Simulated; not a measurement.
# Simulated STM of Pt(100)-(2x1)-Ag, hollow site, part 2 of 3

Wanted: filled- and empty-state images of Pt(100)-(2x1)-Ag, hollow site.

Plane-wave DFT, PBE, built-in PAW (the session's first sound run).

So far, work function, upper face (eV): step 2 (relaxing the slab) 4.24.

### Step 3. Images and spectra

This step: plane-wave DFT, PBE, built-in PAW; Tersoff-Hamann images.

In the Tersoff-Hamann model the current follows the density of the states between the Fermi level and the bias, at the tip's place. That density is a faint tail, so the mesh is dense, empty bands are added and converged tightly, and narrow windows give the spectrum.

Input file input.yaml:

```yaml
crystal:
  lattice:
    - [5.5437171645, 0.0, 0.0]
    - [0.0, 2.7718585823, 0.0]
    - [0.0, 0.0, 24.9705367732]
  atoms:
    - { symbol: Pt, position: [0.25, 0.5, 0.3404011727] }
    - { symbol: Pt, position: [0.75, 0.5, 0.3404011727] }
    - { symbol: Pt, position: [0.0, 0.0, 0.4188936784] }
    - { symbol: Pt, position: [0.5, 0.0, 0.4188936784] }
    - { symbol: Pt, position: [0.25, 0.5, 0.4997151969] }
    - { symbol: Pt, position: [0.75, 0.5, 0.499979946] }
    - { symbol: Pt, position: [-0.0068006073, 0.0, 0.580026127] }
    - { symbol: Pt, position: [0.5068006073, 0.0, 0.580026127] }
    - { symbol: Ag, position: [0.25, 0.5, 0.659837343] }
kpoints:
  mp_grid: { grid: [12, 22, 1] }
hamiltonian:
  xc: pbe
scf:
  occupations: { method: fermi_dirac, width: 0.05 }
  convergence: { dr2_threshold: 1.0e-09 }
  n_extra_bands: 20
efield:
  axis: 3
  dipole_correction: true
  ramp_position: 0.97
  ramp_width: 0.06
output:
  band_densities:
    - { e_range: [-0.3, 0] }
    - { e_range: [-1.0, 0] }
    - { e_range: [-2.0, 0] }
    - { e_range: [0, 0.3] }
    - { e_range: [0, 1.0] }
    - { e_range: [0, 2.0] }
    - { e_range: [-2.0, -1.8] }
    - { e_range: [-1.8, -1.6] }
    - { e_range: [-1.6, -1.4] }
    - { e_range: [-1.4, -1.2] }
    - { e_range: [-1.2, -1.0] }
    - { e_range: [-1.0, -0.8] }
    - { e_range: [-0.8, -0.6] }
    - { e_range: [-0.6, -0.4] }
    - { e_range: [-0.4, -0.2] }
    - { e_range: [-0.2, 0.0] }
    - { e_range: [0.0, 0.2] }
    - { e_range: [0.2, 0.4] }
    - { e_range: [0.4, 0.6] }
    - { e_range: [0.6, 0.8] }
    - { e_range: [0.8, 1.0] }
    - { e_range: [1.0, 1.2] }
    - { e_range: [1.2, 1.4] }
    - { e_range: [1.4, 1.6] }
    - { e_range: [1.6, 1.8] }
    - { e_range: [1.8, 2.0] }
  band_residual_tolerance: 0.0001
  dos: { projected: true, e_range: [-5, 4] }
  write_potential: true
  write_density: true
  volumetric_format: npy
```

Run with:

```
$ dft run input.yaml --threads 4 --pin off --max-ram 6144MiB --backend cpu --events-out ev --progress --plain --runs-dir out
```

Numbers of over 12 decimals in the logs are rounded to 6 here.

Output:

```text
[...]
Crystal: 9 atoms, lattice volume = 383.707 Å³
Basis set: ecut = 420 eV, 7561 PW (Γ)
Bands: 102, of which v1, the nominal top of the filled ones, is band 82 counted from 1 (81 counted from 0)
Symmetry: 4 space group operations
[...]
k-points: 84 of 264
[...]
SCF iter   1: F=—  HF=-107771.674707 eV  |F-HF|=—  |Δ(HF+E_count)|=         —  Δρ=1.04e-2  dr2=4.04e0  ethr=1.77e-3  p=0.104 e·Å  D=4.90e-2 V/Å  ΔV_dip=-1.22 eV  dr2_dipole=6.38e-1  V_vac-E_F(+/−)=3.91/5.14 eV  ⟨swp⟩=7.8  Hψ=35837  notcnv=0  defer=568
[...]
SCF iter  14: F=-107771.581162 eV  HF=-107771.581162 eV  |F-HF|=0.00e0  |Δ(HF+E_count)|=   1.54e-9  Δρ=2.49e-7  dr2=5.37e-10  ethr=1.00e-12  p=0.121 e·Å  D=5.72e-2 V/Å  ΔV_dip=-1.43 eV  dr2_dipole=3.26e-13  V_vac-E_F(+/−)=4.23/5.66 eV  ⟨swp⟩=18.9  Hψ=36692  notcnv=0
SCF 1 converged in 14 iterations: F = -107771.581162 eV  dr2 = 5.37e-10
[...]
SCF converged after 14 iterations
Free energy (F): -107771.581162 eV
[...]
Internal energy: -107771.451974 eV  (E = F + TS)
E sigma→0 (E₀):  -107771.516568 eV
Entropy (-TS):   -0.129188 eV (-14.354 meV/atom)
Fermi energy:    4.873681 eV
Dipole field:    D = 0.057240 V/Å  (p = 0.121378 e·Å, saw-weighted, corrected)
Work function:   Φ+ = 4.2345 eV   Φ− = 5.6638 eV
[...]
--- Band table (eV; the first three rows and the last of 84) ---
  k-point 0: bands = [... 78 lower, 4.2159, 4.7225, 4.7972, 4.8142, 5.0009, 5.0938, 5.1041, 5.7869, ... 16 higher]
  k-point 1: bands = [... 78 lower, 4.4096, 4.5512, 4.6811, 4.7470, 4.9453, 4.9631, 5.1248, 6.0323, ... 16 higher]
  k-point 2: bands = [... 78 lower, 4.4734, 4.5994, 4.6118, 4.6613, 4.8737, 4.9713, 5.1638, 6.4132, ... 16 higher]
  k-point 83: bands = [... 78 lower, 4.9784, 4.9981, 5.0231, 7.4513, 7.4769, 7.5040, 7.5499, 8.0202, ... 16 higher]
--- Band densities, each state counted as filled ---
  window                                       electrons  max residual (eV)  cut levels
  e_range: [-0.3, 0]                            4.318182             4.5e-6           0
  e_range: [-1, 0]                             14.333333             4.5e-6           0
  e_range: [-2, 0]                             27.613636             4.5e-6           0
  e_range: [0, 0.3]                             4.113636             3.2e-5           0
  e_range: [0, 1]                               6.818182             4.9e-5           0
  e_range: [0, 2]                               9.606061             4.9e-5           0
  e_range: [-2, -1.8]                           2.265152             2.2e-6           0
  e_range: [-1.8, -1.6]                         2.719697             2.3e-6           0
  e_range: [-1.6, -1.4]                         2.431818             2.8e-6           0
  e_range: [-1.4, -1.2]                         3.113636             2.9e-6           0
  e_range: [-1.2, -1]                           2.750000             2.9e-6           0
  e_range: [-1, -0.8]                           2.681818             2.8e-6           0
  e_range: [-0.8, -0.6]                         3.280303             2.8e-6           0
  e_range: [-0.6, -0.4]                         2.613636             2.9e-6           0
  e_range: [-0.4, -0.2]                         2.825758             2.9e-6           0
  e_range: [-0.2, 0]                            2.931818             4.5e-6           0
  e_range: [0, 0.2]                             3.128788             2.5e-5           0
  e_range: [0.2, 0.4]                           1.409091             4.5e-5           0
  e_range: [0.4, 0.6]                           0.863636             3.4e-5           0
  e_range: [0.6, 0.8]                           0.651515             4.0e-5           0
  e_range: [0.8, 1]                             0.765152             4.9e-5           0
  e_range: [1, 1.2]                             0.522727             4.8e-5           0
  e_range: [1.2, 1.4]                           0.636364             3.6e-5           0
  e_range: [1.4, 1.6]                           0.530303             3.1e-5           0
  e_range: [1.6, 1.8]                           0.530303             4.4e-5           0
  e_range: [1.8, 2]                             0.568182             3.8e-5           0
```

Elapsed: 48 s, on 4 threads of AMD EPYC 9R45 (Zen 5), shared host; peak memory 3.4 GiB.

Numbers from this step:

```yaml
energy_at_zero_smearing: -107771.5166 eV
work_function_upper_face: 4.234 eV
work_function_lower_face: 5.664 eV
dipole_along_the_normal: 0.1214 e·Å
decay_constant_at_minus_0p3_v: 1.129 Å⁻¹
decay_constant_at_minus_1_v: 1.161 Å⁻¹
decay_constant_at_minus_2_v: 1.202 Å⁻¹
decay_constant_at_plus_0p3_v: 1.055 Å⁻¹
decay_constant_at_plus_1_v: 1.020 Å⁻¹
decay_constant_at_plus_2_v: 0.9090 Å⁻¹
step_between_the_vacuum_levels: -1.429 eV
```

Tip height over the top atom over a1 and a2. Constant current at the density 2.529e-05 e/Å^3, sample bias +0.3 V.

Values in Å, 12 rows by 16 columns, each cell a mean:
```
3.49 3.60 3.67 3.72 3.74 3.71 3.66 3.58 3.45 3.30 3.13 2.98 2.92 3.01 3.16 3.32
3.49 3.60 3.68 3.72 3.74 3.72 3.67 3.58 3.45 3.30 3.13 2.99 2.92 3.01 3.16 3.33
3.49 3.60 3.68 3.72 3.74 3.72 3.67 3.59 3.45 3.30 3.14 2.99 2.93 3.01 3.16 3.33
3.50 3.60 3.68 3.73 3.74 3.72 3.67 3.59 3.45 3.31 3.14 2.99 2.93 3.02 3.17 3.33
3.50 3.61 3.68 3.73 3.74 3.72 3.67 3.59 3.46 3.31 3.14 2.99 2.93 3.02 3.17 3.33
3.50 3.61 3.68 3.73 3.74 3.72 3.67 3.59 3.46 3.31 3.14 3.00 2.93 3.02 3.17 3.34
3.50 3.61 3.68 3.73 3.74 3.72 3.67 3.59 3.46 3.31 3.14 3.00 2.93 3.02 3.17 3.33
3.50 3.60 3.68 3.73 3.74 3.72 3.67 3.59 3.45 3.31 3.14 2.99 2.93 3.02 3.17 3.33
3.49 3.60 3.68 3.73 3.74 3.72 3.67 3.59 3.45 3.30 3.14 2.99 2.93 3.01 3.17 3.33
3.49 3.60 3.68 3.72 3.74 3.72 3.67 3.58 3.45 3.30 3.13 2.99 2.93 3.01 3.16 3.33
3.49 3.60 3.67 3.72 3.74 3.72 3.66 3.58 3.45 3.30 3.13 2.98 2.92 3.01 3.16 3.32
3.49 3.60 3.67 3.72 3.74 3.71 3.66 3.58 3.44 3.30 3.13 2.98 2.92 3.01 3.16 3.32
```
Columns: a1 from 0 to 0.95; rows upwards: a2 from 0 to 0.95.

Tip height over the top atom over a1 and a2. Constant current at the density 1.493e-04 e/Å^3, sample bias +1 V.

Ten even steps from '_' (2.81 Å) to '@' (3.77 Å):
```
**##%%@@@@@@@@@@%%##**++--::______::--++
**##%%@@@@@@@@@@%%##**++--::______::--++
**##%%@@@@@@@@@@%%##**++--::______::--++
**##%%@@@@@@@@@@%%##**++--::______::--++
**%%%%@@@@@@@@@@%%%%**++--::______::--++
**%%%%@@@@@@@@@@%%%%**++--::______::--++
**%%%%@@@@@@@@@@%%%%**++--::______::--++
**%%%%@@@@@@@@@@%%%%**++--::______::--++
**%%%%@@@@@@@@@@%%%%**++--::______::--++
**%%%%@@@@@@@@@@%%%%**++--::______::--++
**%%%%@@@@@@@@@@%%%%**++--::______::--++
**%%%%@@@@@@@@@@%%%%**++--::______::--++
**%%%%@@@@@@@@@@%%%%**++--::______::--++
**%%%%@@@@@@@@@@%%%%**++--::______::--++
**%%%%@@@@@@@@@@%%%%**++--::______::--++
**##%%@@@@@@@@@@%%##**++--::______::--++
**##%%@@@@@@@@@@%%##**++--::______::--++
**##%%@@@@@@@@@@%%##**++--::______::--++
**##%%@@@@@@@@@@%%##**++--::______::--++
**##%%@@@@@@@@@@%%##**++--::______::--++
```
Columns: a1 from 0 to 0.95; rows upwards: a2 from 0 to 0.95.

Tip height over the top atom over a1 and a2. Constant current at the density 5.515e-04 e/Å^3, sample bias +2 V.

Ten even steps from '0' (2.78 Å) to '9' (3.78 Å):
```
67899999876532000235
67899999876532000235
67899999876532000235
68899999886532000235
68899999886532000235
68899999886542000245
68899999886542000245
68899999886542000245
78899999887542000245
78899999887542000245
78899999887542000245
68899999886542000245
68899999886542000245
68899999886542000245
68899999886532000235
68899999886532000235
67899999876532000235
67899999876532000235
67899999876532000235
67899999876532000235
```
Columns: a1 from 0 to 0.95; rows upwards: a2 from 0 to 0.95.

Tip height over the top atom over a1 and a2. Constant current at the density 4.062e-05 e/Å^3, sample bias -1 V.

Values in Å, 12 rows by 16 columns, each cell a mean:
```
3.49 3.59 3.67 3.71 3.72 3.70 3.66 3.58 3.45 3.31 3.16 3.02 2.96 3.04 3.18 3.34
3.49 3.59 3.67 3.71 3.72 3.70 3.66 3.58 3.45 3.31 3.16 3.02 2.96 3.04 3.18 3.34
3.49 3.60 3.67 3.71 3.73 3.71 3.66 3.58 3.45 3.32 3.16 3.02 2.97 3.04 3.19 3.34
3.50 3.60 3.67 3.71 3.73 3.71 3.66 3.58 3.46 3.32 3.16 3.03 2.97 3.05 3.19 3.34
3.50 3.60 3.67 3.71 3.73 3.71 3.66 3.58 3.46 3.32 3.17 3.03 2.97 3.05 3.19 3.35
3.50 3.60 3.67 3.71 3.73 3.71 3.66 3.59 3.46 3.32 3.17 3.03 2.97 3.05 3.19 3.35
3.50 3.60 3.67 3.71 3.73 3.71 3.66 3.59 3.46 3.32 3.17 3.03 2.97 3.05 3.19 3.35
3.50 3.60 3.67 3.71 3.73 3.71 3.66 3.58 3.46 3.32 3.17 3.03 2.97 3.05 3.19 3.34
3.50 3.60 3.67 3.71 3.73 3.71 3.66 3.58 3.46 3.32 3.16 3.02 2.97 3.05 3.19 3.34
3.49 3.59 3.67 3.71 3.72 3.70 3.66 3.58 3.45 3.31 3.16 3.02 2.96 3.04 3.19 3.34
3.49 3.59 3.67 3.71 3.72 3.70 3.66 3.58 3.45 3.31 3.16 3.02 2.96 3.04 3.18 3.34
3.49 3.59 3.66 3.71 3.72 3.70 3.66 3.58 3.45 3.31 3.16 3.02 2.96 3.04 3.18 3.34
```
Columns: a1 from 0 to 0.95; rows upwards: a2 from 0 to 0.95.

Density over a1 and a2. Constant height 3.5 Å over the top atom, sample bias -1 V.

Ten even steps from '0' (1.46 × 1e-5 e/Å³) to '9' (7.12 × 1e-5 e/Å³):
```
45789998754210000012
45789998754210000012
45789998754210000012
45789998754210000012
45789998754210000012
45789998754210000012
45789998754210000012
45789998754210000012
45789998754210000012
45789998754210000012
45789998754210000012
45789998754210000012
45789998754210000012
45789998754210000012
45789998754210000012
45789998754210000012
45789998754210000012
45789998754210000012
45789998754210000012
45789998754210000012
```
Columns: a1 from 0 to 0.95; rows upwards: a2 from 0 to 0.95.

Table of local density of states 4 A over the top atom by energy, zero at the Fermi level; values in e/(Å³ eV):

```csv
energy (eV),mean over the cell,over Ag (atom 9),over Pt (atom 7)
-1.90,2.6e-6,4.5e-6,2.5e-6
-1.70,4.5e-6,8.3e-6,4.2e-6
-1.50,9.3e-6,1.7e-5,8.7e-6
-1.30,4.6e-6,7.8e-6,4.4e-6
-1.10,6.9e-6,1.2e-5,6.6e-6
-0.90,8.6e-6,1.4e-5,8.4e-6
-0.70,1.2e-5,1.9e-5,1.2e-5
-0.50,9.9e-6,1.6e-5,9.5e-6
-0.30,1.7e-5,2.9e-5,1.6e-5
-0.10,1.6e-5,2.7e-5,1.5e-5
0.10,2.3e-5,3.8e-5,2.2e-5
0.30,5.4e-5,9.0e-5,5.2e-5
0.50,3.6e-5,5.9e-5,3.5e-5
0.70,4.8e-5,8.0e-5,4.6e-5
0.90,1.1e-4,1.9e-4,1.0e-4
1.10,9.3e-5,1.5e-4,9.0e-5
1.30,1.4e-4,2.3e-4,1.3e-4
1.50,1.9e-4,2.8e-4,1.8e-4
1.70,1.5e-4,2.3e-4,1.5e-4
1.90,2.8e-4,4.5e-4,2.7e-4
```

States from -1 to 0 eV. Planar mean of the window's density against height over the top atom:

```csv
height over the top atom (Å),planar mean of the window's density (e/Å³)
1.50,0.00320
1.75,0.00194
2.00,0.00115
2.25,6.7e-4
2.50,3.9e-4
2.75,2.2e-4
3.00,1.3e-4
3.25,7.2e-5
3.50,4.1e-5
3.75,2.3e-5
4.00,1.3e-5
4.25,7.1e-6
4.50,4.0e-6
4.75,2.2e-6
5.00,1.2e-6
5.25,6.8e-7
5.50,3.8e-7
5.75,2.1e-7
6.00,1.2e-7
6.25,6.5e-8
6.50,3.6e-8
6.75,2.0e-8
```

Projected DOS per atom over height of the atomic layer and energy from the Fermi level. Layers: Pt2 Pt2 Pt2 Pt2 Ag from below.

Ten even steps from '_' (0.05 states/eV) to '@' (4.87 states/eV), each cell a mean:
```
__________
__________
__________
__________
__________
__________
__________
__________
..________
------::__
----::--__
==::::==__
==::::==..
--::::--..
==::::--..
==..::::..
--::::--==
--====--@@
::::----@@
::------@@
::::::::**
..::::::--
```
Columns: height of the atomic layer (Å) from 8.5 to 16.5; rows upwards: energy from the Fermi level (eV) from -4.97 to 3.92.

Band density in the ca plane at fractional y = 0.500, with atoms of Pt and Ag within 0.2 Å of it.

Ten steps, logarithmic in the rise over the least value, from '0' (0.00 Å⁻³) to '9' (0.22 Å⁻³), each cell a mean:
```
33443211221134542112221111100000000000000000
56777521111368875211211100000000000000000000
68888731001589997411111000000000000000000000
68999841002589997410000000000000000000000000
68888731001589997311111000000000000000000000
46776421111368875211211100000000000000000000
33433211221134542112221111100000000000000000
23222112221123321122221111111000000000000000
45555311221257764112211111221100000000000000
57888631111589996311110243432100000000000000
68999741002699997410001356432100000000000000
68999741002689997410001356432100000000000000
57888631111489996311110243432100000000000000
45555311221256764112211111221100000000000000
23222112221123321122221111111000000000000000
```
Columns run along c (16.0 Å, from fractional 0.30 to 0.94 of the cell), rows up along a (5.5 Å). Atoms in or near the plane, at fractional coordinates: Pt at (0.34, 0.25), Pt at (0.34, 0.75), Pt at (0.50, 0.25), Pt at (0.50, 0.75), Ag at (0.66, 0.25).

Band density in the ca plane at fractional y = 0.500, with atoms of Pt and Ag within 0.2 Å of it.

Ten steps, logarithmic in the rise over the least value, from '0' (0.00 Å⁻³) to '9' (0.77 Å⁻³), each cell a mean:
```
34443212221134442122332111100000000000000000
56777521111357764212222110000000000000000000
68999741001478886311111100000000000000000000
79999851001588987411111000000000000000000000
68889741011478886311111100000000000000000000
56777521111357764212222110000000000000000000
34443212221124432122332111110000000000000000
33332112221123321122332111211000000000000000
45665311221246653112221112331100000000000000
67888631111478886311111355542100000000000000
79999851002589987421101477532100000000000000
79999851002589987411101477532100000000000000
67888631111478886311111355542100000000000000
45555311221246653112221112321100000000000000
33332112221113321122332111211000000000000000
```
Columns run along c (16.0 Å, from fractional 0.30 to 0.94 of the cell), rows up along a (5.5 Å). Atoms in or near the plane, at fractional coordinates: Pt at (0.34, 0.25), Pt at (0.34, 0.75), Pt at (0.50, 0.25), Pt at (0.50, 0.75), Ag at (0.66, 0.25).

Band density in the ca plane at fractional y = 0.500, with atoms of Pt and Ag within 0.2 Å of it.

Ten steps, logarithmic in the rise over the least value, from '0' (0.0 Å⁻³) to '9' (1.5 Å⁻³), each cell a mean:
```
34443212221124432123332211100000000000000000
56777521222357764222332110000000000000000000
68889741112578886311221110000000000000000000
79999852012688887411111100000000000000000000
68889741112578886311221110000000000000000000
56776521222356764222332110000000000000000000
34443212221124432123332211100000000000000000
34432112321123321123332111211000000000000000
45665311221245653223321123332100000000000000
67888631112467875322211466642100000000000000
79999852012688887421102688753100000000000000
79999852012688887421102688753100000000000000
57888631112467875322211466542100000000000000
45665311221245653123321123331100000000000000
34432112321123321123332111211000000000000000
```
Columns run along c (16.0 Å, from fractional 0.30 to 0.94 of the cell), rows up along a (5.5 Å). Atoms in or near the plane, at fractional coordinates: Pt at (0.34, 0.25), Pt at (0.34, 0.75), Pt at (0.50, 0.25), Pt at (0.50, 0.75), Ag at (0.66, 0.25).

By hand: a state at energy E under a flat barrier decays with κ = 0.512 √(barrier in eV) Å⁻¹. For the window at +0.3 V the mean barrier is 4.23 − (+0.15) = 4.08 eV, so κ = 1.04 Å⁻¹ for states at the zone centre; the fit gives 1.05 Å⁻¹. The two agree.

Over the biases and setpoints the corrugation runs from 0.78 to 1.0 Å.

(Continued in part 3 of 3.)

[Logs are printed without paths, hosts, clocks, repeated set-up lines and the standing remarks that a program may print on its own settings, such as how far it seeks lower states.]

[Hosts, paths, dates, database ids (printed as entryN), source tags and the programs' standing remarks are cut or masked in the printed files.]
